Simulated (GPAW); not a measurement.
Records of electronic-structure calculations. Some values are withheld and marked by numbers in brackets.

### Screening of a field by WGe2As4 monolayer

The cell holds 7 atoms: 4 As, 2 Ge and 1 W. Cell: a = 3.686 Å, b = 3.686 Å, c = 28.231 Å, α = 90.0°, β = 90.0°, γ = 120.0°. Vacuum lies along c.

```
method                                                                              : GPAW, PAW setups; slab in vacuum (and 2 further levels or steps)
program                                                                             : GPAW 26.7.0
settings of one run                                                                 : mode pw, cutoff 400 eV, PBE, k mesh (9, 9), fermi-dirac smearing, smearing width 0.05 eV, nbands 200, dipole on, probe 6.8 Å, vac 9 Å
cost                                                                                : 10 runs, 88 min in all on 1 thread of Arm Neoverse V1, shared host (the runs of this entry)
notes                                                                               : The layer’s cell and atoms come from the relaxation; spin-orbit coupling and temperature are left out.
work function, upper and lower face (Fermi level placed in the gap by the smearing) : 4.602 and 4.620 eV
ionisation energy from the upper face (highest filled level on the mesh)            : 4.90 eV
electron affinity from the upper face (lowest empty Kohn-Sham level on the mesh)    : 4.32 eV
dipole along the normal                                                             : 0.0029 e Å, near the numerical noise
induced dipole per field                                                            : [1]
out-of-plane polarisability per area, α/(ε0 A)                                      : 12.3 Å
```

Fill in the bracketed values.

[1] induced dipole per field (WGe2As4 monolayer): 0.802 e Å per V/Å. The field induces 0.802 e Å per V/Å, a polarisable thickness α/(ε0 A) of 12.3 Å beside 10.2 Å between the outermost nuclei. A perfect conductor would give the distance between its two image planes; a dielectric of thickness t gives t(1 - 1/ε).

[Logs are printed without paths, hosts, clocks, repeated set-up lines and the standing remarks that a program may print on its own settings, such as how far it seeks lower states.]

[Hosts, paths, dates, database ids (printed as entryN), source tags and the programs' standing remarks are cut or masked in the printed files.]
